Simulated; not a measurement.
## A failed many-body run on AlAs (honeycomb monolayer)

A first try at the G0W0 gap of AlAs (honeycomb monolayer), what the program said, and an input that works.

Calculated with an electronic-structure code; G0W0 on PBE, plane waves, PAW; PAW set soft_1.

### 1. The structure

The cell holds 2 atoms: 1 Al and 1 As. Cell: a = 4.057 Å, b = 4.057 Å, c = 24.100 Å, α = 90.0°, β = 90.0°, γ = 120.0°. Vacuum lies along c.

The structure was relaxed with PBE. The runs that relaxed it are not among those shown. The Coulomb interaction is cut off across the vacuum.

### 2. First try

input.yaml

```yaml
crystal:
  lattice:
    - [4.0571401681, 0.0, 0.0]
    - [-2.0285700841, 3.5135864523, 0.0]
    - [0.0, 0.0, 24.1]
  atoms:
    - { symbol: Al, position: [0.3333333333, 0.6666666667, 0.4909460612] }
    - { symbol: As, position: [0.6666666667, 0.3333333333, 0.5090539388] }
  periodic: [true, true, false]
kpoints:
  mp_grid: { grid: [3, 3, 1] }
hamiltonian:
  xc: pbe
  pseudopotentials: { kind: paw, paw: { folder: soft_1 } }
scf:
  occupations: { method: fixed }
  max_iter: 2
gw:
  n_empty_bands: 362
  ecut_chi: 60
  qp_bands: [v2, c2]
  qp_kpoints: band_edges
  screening: { model: contour_deformation }
```

The run is started by

```sh
> dft run input.yaml --threads 8 --pin off --max-ram 17510MiB --backend cpu --events-out ev --progress --plain --runs-dir out
```

Numbers of over 12 decimals in the logs are rounded to 6 here.

The program printed:

```text
Engine: dft, aarch64-unknown-linux-gnu
Pseudopotentials: kind: paw
Pseudopotential: Al, paw, valence charge 3, recommended cutoff 420 eV (normal), soft_1/Al.paw
Pseudopotential: As, paw, valence charge 15, recommended cutoff 420 eV (normal), soft_1/As.paw
Functional definition: PBE
  parameter kappa = 0.804
  parameter beta = 0.066725
  exchange = pbe_x(kappa = kappa, mu = beta*pi^2/3)
  correlation = pbe_c(beta = beta)
Crystal: 2 atoms, lattice volume = 343.548 Å³
Basis set: ecut = 420 eV, 6681 PW (Γ)
Bands: 13, of which v1, the nominal top of the filled ones, is band 9 counted from 1 (8 counted from 0)
Symmetry: 6 space group operations
Space group: P3m1 (ITA 156), of the structure as read, at distance tolerance 7.0e-5 Å
k-points: 3 of 9 (time reversal used)
Non-local potential: Al, projectors of the file, l = 0: 2, l = 1: 2, l = 2: 1
Non-local potential: As, projectors of the file, l = 0: 2, l = 1: 2, l = 2: 3, l = 3: 1
PAW form: soft (Blöchl's): semilocal exchange-correlation on the pseudo side does not see the compensation charge
PAW one-centre angular grid: Al, 110 points (default); XC on 64 Gauss nodes
PAW one-centre angular grid: As, 590 points (default); XC on 64 Gauss nodes
Initial density: superposition of atomic densities (neutral atoms: chi_scale 0, normalization atom)
Initial wavefunctions: pseudopotential atomic-orbital guess
Functional: x = pbe(κ = 0.804, μ = 0.219515), c = pbe(β = 0.066725)
SCF iter   1: F=—  HF=-5393.903070 eV  |F-HF|=—  |Δ(HF+E_count)|=         —  Δρ=1.67e-2  dr2=1.91e0  ethr=3.10e-3  ⟨swp⟩=14.0  Hψ=615  notcnv=0
preconditioner: auto → none  [insulator: Δε(μ)=1.931 eV  Ē_g=9.345 eV  n_scr=12 (ndim 8)  ℏωp=5.7 eV  f_vac=0.769  ε∞_Penn≈1.4]
SCF iter   2: F=—  HF=-5393.550919 eV  |F-HF|=—  |Δ(HF+E_count)|=   3.52e-1  Δρ=8.16e-3  dr2=8.07e-1  ethr=3.10e-3  ⟨swp⟩=12.7  Hψ=451  notcnv=0
Error: did not converge after 2 iterations: dr2 = 8.07e-1 (threshold 1.00e-7), under the density mixer `msr1`, which `scf.mixing.algorithm: auto` chose by the deck's other keys (type `scf.mixing.algorithm: msr1` to keep it); at k-index 2, counted from 0 in this SCF's own list of k-points, the highest band that the last eigensolve's fill by count filled, -5.198164 eV, and the lowest that it left empty, -3.473827 eV, l [...]
```

Wall time 0.47 s (8 threads of Arm Neoverse V1, shared host); peak memory 0.37 GiB.

**Diagnosis.**

The run stopped without converging, so none of its numbers is a property of the system.

The program's message: “Error: did not converge after 2 iterations: dr2 = 8.07e-1 (threshold 1.00e-7), under the density mixer `msr1`, which `scf.mixing.algorithm: auto` chose by the deck's other keys (type `scf.mixing.algor …”

The fault: too few SCF iterations. The ground state must converge before anything is built on it.

### 3. A better input

Now the one-shot GW correction: screening in the RPA, then the self-energy of the levels asked for. This step takes PAW set soft_1 files.

input.yaml: that of step 2 with these lines changed.

```diff
@@ -16,6 +16,5 @@
   occupations: { method: fixed }
-  max_iter: 2
 gw:
-  n_empty_bands: 362
-  ecut_chi: 60
+  n_empty_bands: 309
+  ecut_chi: 54.0
   qp_bands: [v2, c2]
```

The program printed:

```text
[...]
Crystal: 2 atoms, lattice volume = 343.548 Å³
Basis set: ecut = 420 eV, 6681 PW (Γ)
Bands: 13, of which v1, the nominal top of the filled ones, is band 9 counted from 1 (8 counted from 0)
Symmetry: 6 space group operations
[...]
k-points: 3 of 9 (time reversal used)
[...]
SCF iter   1: F=—  HF=-5393.904655 eV  |F-HF|=—  |Δ(HF+E_count)|=         —  Δρ=1.66e-2  dr2=1.90e0  ethr=3.10e-3  ⟨swp⟩=6.3  Hψ=232  notcnv=0  defer=4
[...]
SCF iter   9: F=-5393.394401 eV  HF=-5393.394401 eV  |F-HF|=8.88e-9  |Δ(HF+E_count)|=   1.16e-7  Δρ=1.16e-6  dr2=8.20e-9  ethr=5.56e-10  ⟨swp⟩=12.0  Hψ=243  notcnv=0
SCF 1 converged in 9 iterations: F = -5393.394401 eV  dr2 = 8.20e-9
[...]
NSCF: frozen V_eff on 3 k-points
G₀W₀ screening: q 1/3
[... further progress lines ...]
[...]
SCF converged after 9 iterations
Free energy (F): -5393.394401 eV
[...]
ik  band        ε_KS         Σx   Σc(E_QP)       V_xc       Z   E_QP_lin       E_QP  E_QP is
     0     8     -5.7116   -16.4111     2.0456   -13.9051  0.7025    -6.1806    -6.1719  root
     0     9     -5.7116   -16.4111     2.0456   -13.9051  0.7025    -6.1806    -6.1719  root
     0    10     -3.4572    -7.5540    -3.6097   -11.7903  0.7170    -2.8141    -2.8306  root
     0    11     -1.4426    -3.1537    -2.5135    -5.8786  0.7687    -1.2294    -1.2312  root
     1     8     -6.5802   -16.0021     2.2253   -13.2737  0.6897    -7.0955    -7.0833  root
     1     9     -6.0978   -12.9715     1.7668   -10.6436  0.6815    -6.6766    -6.6588  root
     1    10     -2.7057    -6.3943    -3.6776   -10.5485  0.7087    -2.2193    -2.2291  root
     1    11     -1.9462    -5.3193    -3.5094    -9.1709  0.7061    -1.5987    -1.6041  root
     2     8     -8.3456   -14.8173     2.5874   -11.7057  0.6550    -8.8962    -8.8697  root
     2     9     -5.1413   -13.9351     1.5560   -11.8749  0.6981    -5.6561    -5.6455  root
     2    10     -3.0149    -5.0878    -3.4369    -8.8440  0.7067    -2.6916    -2.6957  root
     2    11     -0.1391    -3.1958    -3.4403    -6.8375  0.7172     0.0637     0.0623  root
[key lines of the parts left out:]
Fermi energy:    -5.141269 eV
```

Elapsed: 18 s, on 8 threads; peak memory 2 GiB.

In the SCF lines HF is the Harris–Foulkes energy and dr2 the Hartree energy of the density residual, in eV; the loop may stop once dr2 is under the threshold and the program's other checks hold. Hψ counts applications of the Hamiltonian.

Numbers from this step:

```yaml
bands_summed: 318
plane_waves_in_the_screening_matrix: 335
q_points_in_the_mesh: 9
g0w0_gap_on_the_mesh: 2.815 eV
k_of_the_valence_top: 0.3333, 0.3333, 0
k_of_the_conduction_bottom: 0, 0, 0
starting_gap_on_the_mesh: 1.684 eV
z_at_the_valence_top: 0.6981
z_at_the_conduction_bottom: 0.7170
least_direct_g0w0_gap_on_the_computed_points: 2.950 eV
```

The gap on the mesh goes from 1.68 eV to 2.81 eV, a correction of +1.13 eV. Between the two edge states, bare exchange in place of the xc potential would open the gap by 6.30 eV, and correlation takes back 5.17 eV.

### 4. What came out

| Item | Value |
| --- | --- |
| first try | not converged after 0.47 s |
| better run | G0W0 gap on the mesh 2.81 eV (3×3×1 mesh, 309 empty bands, screening to 54 eV, PAW set soft_1 files) |

What this shows: The second run differs in: empty bands, screening cutoff (eV) and iteration cap. Bands and cutoff are finite, so the gap is not at the basis limit. The miss can reach some tenths of an eV and take either sign; the mesh is an error of its own. The mesh in the plane is coarse for a sheet; gap and any exciton binding can still move on denser ones. The many-body steps are scalar-relativistic: spin-orbit coupling is not in them.

[Paths, hosts, dates, memory and timing lines, banners, echoed tables and standing remarks are left out of the program output.]

[Logs are printed without paths, hosts, clocks, repeated set-up lines and the standing remarks that a program may print on its own settings, such as how far it seeks lower states.]

[Runs of the session that timed out or met a known fault of the program may be left out.]

[Cells called generated may have been cut or substituted from an entry of the Crystallography Open Database or the Materials Project.]

[Hosts, paths, dates, database ids (printed as entryN), source tags and the programs' standing remarks are cut or masked in the printed files.]
